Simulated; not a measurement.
# Simulated STM of W(110)-(2x1) missing row, part 3 of 3

Wanted: filled- and empty-state images of W(110)-(2x1) missing row.

Plane-wave DFT, PBE, built-in PAW (the session's first sound run).

So far, work function, upper face (eV): step 2 (relaxing the slab, PBE) 3.77; step 3 (images and spectra, PBE) 3.77; step 4 (another functional: hamiltonian.xc = "r2scan") 3.75.

### Step 5. Another functional: hamiltonian.xc = "rpbe"

This step: plane-wave DFT, RPBE, built-in PAW; Tersoff-Hamann images, but for the change named below.

The geometry is kept and the functional is RPBE; other changes against the main runs: but for the change named below files.

File input.yaml:

```yaml
crystal:
  lattice:
    - [5.4732805519, 0.0, 0.0]
    - [0.9122134253, 2.5801291957, 0.0]
    - [0.0, 0.0, 23.7033722856]
  atoms:
    - { symbol: W, position: [0.0, 0.0, 0.3585987638] }
    - { symbol: W, position: [0.5, 0.0, 0.3585987638] }
    - { symbol: W, position: [0.25, 0.5, 0.4528662546] }
    - { symbol: W, position: [0.75, 0.5, 0.4528662546] }
    - { symbol: W, position: [-0.0031778181, -0.001810738, 0.549211062] }
    - { symbol: W, position: [0.5031778181, 0.001810738, 0.549211062] }
    - { symbol: W, position: [0.25, 0.5, 0.6323414769] }
kpoints:
  mp_grid: { grid: [12, 24, 1] }
hamiltonian:
  xc: rpbe
scf:
  occupations: { method: fermi_dirac, width: 0.05 }
  convergence: { dr2_threshold: 1.0e-09 }
  n_extra_bands: 17
efield:
  axis: 3
  dipole_correction: true
  ramp_position: 0.97
  ramp_width: 0.06
output:
  band_densities: [{ e_range: [-0.7, 0] }, { e_range: [0, 0.7] }]
  write_potential: true
  write_density: true
  volumetric_format: npy
```

Run with:

```sh
$ dft run input.yaml --threads 4 --pin off --max-ram 6144MiB --backend cpu --events-out ev --progress --plain --runs-dir out
```

Numbers of over 12 decimals in the logs are rounded to 6 here.

What it wrote:

```text
[...]
Crystal: 7 atoms, lattice volume = 334.734 Å³
Basis set: ecut = 420 eV, 6591 PW (Γ)
Bands: 66, of which v1, the nominal top of the filled ones, is band 49 counted from 1 (48 counted from 0)
Symmetry: 2 space group operations
[...]
k-points: 146 of 288
[...]
SCF iter   1: F=—  HF=-72776.484623 eV  |F-HF|=—  |Δ(HF+E_count)|=         —  Δρ=8.82e-3  dr2=3.00e0  ethr=1.77e-3  p=0.071 e·Å  D=3.82e-2 V/Å  ΔV_dip=-0.90 eV  dr2_dipole=1.79e-1  V_vac-E_F(+/−)=4.15/5.06 eV  ⟨swp⟩=8.5  Hψ=44693  notcnv=0  defer=294
[...]
SCF iter  11: F=-72776.357675 eV  HF=-72776.357675 eV  |F-HF|=2.91e-11  |Δ(HF+E_count)|=   3.25e-9  Δρ=1.74e-7  dr2=2.27e-10  ethr=1.02e-12  p=0.087 e·Å  D=4.69e-2 V/Å  ΔV_dip=-1.11 eV  dr2_dipole=3.15e-11  V_vac-E_F(+/−)=3.64/4.75 eV  ⟨swp⟩=13.5  Hψ=33822  notcnv=0
SCF 1 converged in 11 iterations: F = -72776.357675 eV  dr2 = 2.27e-10
[...]
SCF converged after 11 iterations
Free energy (F): -72776.357675 eV
[...]
Internal energy: -72776.307838 eV  (E = F + TS)
E sigma→0 (E₀):  -72776.332756 eV
Entropy (-TS):   -0.049837 eV (-7.120 meV/atom)
Fermi energy:    4.788556 eV
Dipole field:    D = 0.046863 V/Å  (p = 0.086689 e·Å, saw-weighted, corrected)
Work function:   Φ+ = 3.6351 eV   Φ− = 4.7459 eV
[...]
--- Band table (eV; the first three rows and the last of 146) ---
  k-point 0: bands = [... 45 lower, 3.7879, 3.8338, 4.7654, 4.7746, 5.3557, 6.0686, 6.1154, 6.5402, ... 13 higher]
  k-point 1: bands = [... 45 lower, 3.7151, 3.8035, 4.6805, 4.7838, 5.2255, 5.8962, 6.0716, 6.4105, ... 13 higher]
  k-point 2: bands = [... 45 lower, 3.5889, 3.7558, 4.4609, 4.7523, 4.9319, 5.4856, 5.9006, 6.1290, ... 13 higher]
  k-point 145: bands = [... 45 lower, 3.8804, 3.9460, 4.0699, 4.4646, 5.1019, 5.1478, 5.6489, 5.9146, ... 13 higher]
--- Band densities, each state counted as filled ---
  window                                       electrons  max residual (eV)  cut levels
  e_range: [-0.7, 0]                            3.798611             5.6e-6           0
  e_range: [0, 0.7]                             4.590278             3.4e-4           0
```

It took 2.1 min on 4 threads of Arm Neoverse V1, shared host; peak memory 3.1 GiB; 8.3 min of CPU time.

This step gave:

* energy at zero smearing: -72776.3328 eV
* work function, upper face: 3.635 eV
* work function, lower face: 4.746 eV
* dipole along the normal: 0.08669 e·Å
* decay constant at -0.7 V: 1.049 Å⁻¹
* decay constant at +0.7 V: 0.9179 Å⁻¹
* step between the vacuum levels: -1.111 eV

The work function comes to 3.64 eV, -0.14 eV from the first level.

### Step 6. The same run with other settings

This step: plane-wave DFT, PBE, built-in PAW; Tersoff-Hamann images.

A run with a changed input: it repeats the earlier run that gave the images with kpoints.mp_grid.grid from [12, 24, 1] to [3, 6, 1]; its output block differs too.

input.yaml: that of step 5 with these lines changed.

```diff
@@ -14,5 +14,5 @@
 kpoints:
-  mp_grid: { grid: [12, 24, 1] }
+  mp_grid: { grid: [3, 6, 1] }
 hamiltonian:
-  xc: rpbe
+  xc: pbe
 scf:
```

What it wrote:

```text
[...]
Crystal: 7 atoms, lattice volume = 334.734 Å³
Basis set: ecut = 420 eV, 6591 PW (Γ)
Bands: 66, of which v1, the nominal top of the filled ones, is band 49 counted from 1 (48 counted from 0)
Symmetry: 2 space group operations
[...]
k-points: 10 of 18
[...]
SCF iter   1: F=—  HF=-72687.041341 eV  |F-HF|=—  |Δ(HF+E_count)|=         —  Δρ=9.01e-3  dr2=3.29e0  ethr=1.77e-3  p=0.071 e·Å  D=3.82e-2 V/Å  ΔV_dip=-0.90 eV  dr2_dipole=2.66e-1  V_vac-E_F(+/−)=4.24/5.15 eV  ⟨swp⟩=8.3  Hψ=3079  notcnv=0  defer=17
[...]
SCF iter  12: F=-72686.906193 eV  HF=-72686.906193 eV  |F-HF|=2.62e-10  |Δ(HF+E_count)|=  8.00e-10  Δρ=1.68e-7  dr2=1.60e-10  ethr=1.02e-12  p=0.073 e·Å  D=3.95e-2 V/Å  ΔV_dip=-0.94 eV  dr2_dipole=8.49e-12  V_vac-E_F(+/−)=3.90/4.84 eV  ⟨swp⟩=13.1  Hψ=2114  notcnv=0
SCF 1 converged in 12 iterations: F = -72686.906193 eV  dr2 = 1.60e-10
[...]
SCF converged after 12 iterations
Free energy (F): -72686.906193 eV
[...]
Internal energy: -72686.838515 eV  (E = F + TS)
E sigma→0 (E₀):  -72686.872354 eV
Entropy (-TS):   -0.067678 eV (-9.668 meV/atom)
Fermi energy:    4.629118 eV
Dipole field:    D = 0.039541 V/Å  (p = 0.073145 e·Å, saw-weighted, corrected)
Work function:   Φ+ = 3.9009 eV   Φ− = 4.8381 eV
[...]
--- Band table (eV; the first three rows and the last of 10) ---
  k-point 0: bands = [... 45 lower, 3.6646, 3.7030, 4.6189, 4.6273, 5.2263, 5.9770, 5.9872, 6.3937, ... 13 higher]
  k-point 1: bands = [... 45 lower, 3.2989, 3.6760, 3.7417, 4.0579, 4.5398, 4.7289, 5.1648, 5.4335, ... 13 higher]
  k-point 2: bands = [... 45 lower, 3.7816, 4.0847, 4.5674, 4.8219, 4.8861, 5.8760, 6.2026, 6.2802, ... 13 higher]
  k-point 9: bands = [... 45 lower, 3.0971, 3.2567, 3.3994, 3.9584, 4.4546, 4.6409, 4.9463, 5.1782, ... 13 higher]
--- Band densities, each state counted as filled ---
  window                                       electrons  max residual (eV)  cut levels
  e_range: [-0.7, 0]                            4.000000             6.5e-6           0
  e_range: [0, 0.7]                             4.777778             3.3e-4           0
```

Elapsed: 8.7 s, on 4 threads; peak memory 0.8 GiB.

```csv
quantity,this run,earlier run,difference
"work function, upper face (eV)",3.901,3.772,0.13
"work function, lower face (eV)",4.838,4.884,-0.046
dipole along the normal (e·Å),0.07314,0.08682,-0.014
decay constant at -0.7 V (Å⁻¹),1.067,1.082,-0.015
decay constant at +0.7 V (Å⁻¹),0.9713,0.9583,0.013
```

What moves beyond 0.01 in its unit (for the dipole 0.5 % and 5e-5 e·Å): dipole along the normal (-0.0137 e·Å), work function, upper face (+0.129 eV), work function, lower face (-0.046 eV), decay constant at -0.7 V (-0.0148 Å⁻¹) and decay constant at +0.7 V (+0.013 Å⁻¹).

The change shows in the results, which are not taken further.

### Step 7. The same run with other settings

Another changed input: it repeats the earlier run that gave the images with scf.mixing.algorithm to broyden, scf.mixing.beta to 0.3, scf.mixing.ndim to 2, basis.xc_grid to 1 and basis.ecutrho_ratio to 12; its output block differs too.

input.yaml: that of step 6 with these lines changed.

```diff
@@ -14,3 +14,3 @@
 kpoints:
-  mp_grid: { grid: [3, 6, 1] }
+  mp_grid: { grid: [12, 24, 1] }
 hamiltonian:
@@ -21,2 +21,3 @@
   n_extra_bands: 17
+  mixing: { algorithm: broyden, beta: 0.3, ndim: 2 }
 efield:
@@ -31 +32,4 @@
   volumetric_format: npy
+basis:
+  xc_grid: 1
+  ecutrho_ratio: 12
```

What it wrote:

```text
[...]
Crystal: 7 atoms, lattice volume = 334.734 Å³
Basis set: ecut = 420 eV, 6591 PW (Γ)
Bands: 66, of which v1, the nominal top of the filled ones, is band 49 counted from 1 (48 counted from 0)
Symmetry: 2 space group operations
[...]
k-points: 146 of 288
[...]
SCF iter   1: F=—  HF=-72687.031612 eV  |F-HF|=—  |Δ(HF+E_count)|=         —  Δρ=8.82e-3  dr2=2.92e0  ethr=1.77e-3  p=0.071 e·Å  D=3.82e-2 V/Å  ΔV_dip=-0.90 eV  dr2_dipole=1.85e-1  V_vac-E_F(+/−)=4.24/5.15 eV  ⟨swp⟩=8.5  Hψ=44764  notcnv=0  defer=292
[...]
SCF iter  16: F=-72686.906303 eV  HF=-72686.906303 eV  |F-HF|=8.73e-11  |Δ(HF+E_count)|=  8.44e-10  Δρ=2.11e-7  dr2=3.28e-10  ethr=1.02e-12  p=0.087 e·Å  D=4.69e-2 V/Å  ΔV_dip=-1.11 eV  dr2_dipole=1.59e-12  V_vac-E_F(+/−)=3.77/4.88 eV  ⟨swp⟩=11.4  Hψ=35412  notcnv=0
SCF 1 converged in 16 iterations: F = -72686.906303 eV  dr2 = 3.28e-10
[...]
SCF converged after 16 iterations
Stability not checked: this state was not tested for a lower state beside it, because the mixer in use, unlike msr1, does not test its closes by its own steps (another_mixer; see scf.mixing.algorithm and scf.lower_state_search)
Free energy (F): -72686.906303 eV
[...]
Internal energy: -72686.855867 eV  (E = F + TS)
E sigma→0 (E₀):  -72686.881085 eV
Entropy (-TS):   -0.050436 eV (-7.205 meV/atom)
Fermi energy:    4.667156 eV
Dipole field:    D = 0.046935 V/Å  (p = 0.086822 e·Å, saw-weighted, corrected)
Work function:   Φ+ = 3.7718 eV   Φ− = 4.8843 eV
[...]
--- Band table (eV; the first three rows and the last of 146) ---
  k-point 0: bands = [... 45 lower, 3.6753, 3.7213, 4.6527, 4.6528, 5.2546, 5.9766, 5.9871, 6.4097, ... 13 higher]
  k-point 1: bands = [... 45 lower, 3.6022, 3.6903, 4.5676, 4.6604, 5.1230, 5.7967, 5.9464, 6.2814, ... 13 higher]
  k-point 2: bands = [... 45 lower, 3.4704, 3.6386, 4.3466, 4.6303, 4.8227, 5.3774, 5.7754, 6.0058, ... 13 higher]
  k-point 145: bands = [... 45 lower, 3.7689, 3.8338, 3.9517, 4.3419, 4.9779, 5.0218, 5.5381, 5.7860, ... 13 higher]
--- Band densities, each state counted as filled ---
  window                                       electrons  max residual (eV)  cut levels
  e_range: [-0.7, 0]                            3.854167             5.1e-6           0
  e_range: [0, 0.7]                             4.590278             3.6e-4           0
```

Run time: 2.5 min. Hardware: 4 threads; peak memory 3.4 GiB.

Numbers from this step:

- energy at zero smearing: -72686.8811 eV
- work function, upper face: 3.772 eV
- work function, lower face: 4.884 eV
- dipole along the normal: 0.08682 e·Å
- decay constant at -0.7 V: 1.081 Å⁻¹
- decay constant at +0.7 V: 0.9572 Å⁻¹
- step between the vacuum levels: -1.113 eV

```csv
quantity,this run,earlier run,difference
"work function, upper face (eV)",3.772,3.772,1.0e-4
"work function, lower face (eV)",4.884,4.884,1.9e-4
dipole along the normal (e·Å),0.08682,0.08682,7.0e-6
decay constant at -0.7 V (Å⁻¹),1.081,1.082,-9.9e-4
decay constant at +0.7 V (Å⁻¹),0.9572,0.9583,-0.0011
```

Nothing in the table moves by 0.01 in its unit (for the dipole 0.5 % and 5e-5 e·Å). The run took 16 SCF cycles against 11.

### Step 8. What came out

| Quantity | Value |
| --- | --- |
| work function | 3.77 eV |
| filled states, sample bias -0.2 V, setpoint the mean density at 4 Å | corrugation 0.67 Å, highest 1.4 Å off the nearest upper atom (W) |
| filled states, sample bias -0.7 V, setpoint the mean density at 4 Å | corrugation 0.64 Å, highest 1.4 Å off the nearest upper atom (W) |
| filled states, sample bias -1.5 V, setpoint the mean density at 4 Å | corrugation 0.63 Å, highest 1.4 Å off the nearest upper atom (W) |
| empty states, sample bias +0.2 V, setpoint the mean density at 4 Å | corrugation 0.57 Å, highest 1.4 Å off the nearest upper atom (W) |
| empty states, sample bias +0.7 V, setpoint the mean density at 4 Å | corrugation 0.64 Å, highest 1.4 Å off the nearest upper atom (W) |
| empty states, sample bias +1.5 V, setpoint the mean density at 4 Å | corrugation 0.59 Å, highest 1.4 Å off the nearest upper atom (W) |

The bright spots lie over a site between the upper atoms in the filled states and over a site between the upper atoms in the empty states, with corrugations from 0.57 to 0.67 Å. Between 3 and 5 Å the density falls as exp(−2κz) with κ from 0.89 to 1.11 Å⁻¹, so the current drops by a factor of 5.9 to 9.1 per ångström. The Tersoff-Hamann model takes an s-wave tip and leaves out forces between tip and sample. Images nearer than 3 Å are at the edge of what it can describe. The in-plane cell was held at the value typed in, not relaxed. Spin-orbit coupling is left out, which matters for the bands of elements this heavy.

[Logs are printed without paths, hosts, clocks, repeated set-up lines and the standing remarks that a program may print on its own settings, such as how far it seeks lower states.]

[Hosts, paths, dates, database ids (printed as entryN), source tags and the programs' standing remarks are cut or masked in the printed files.]
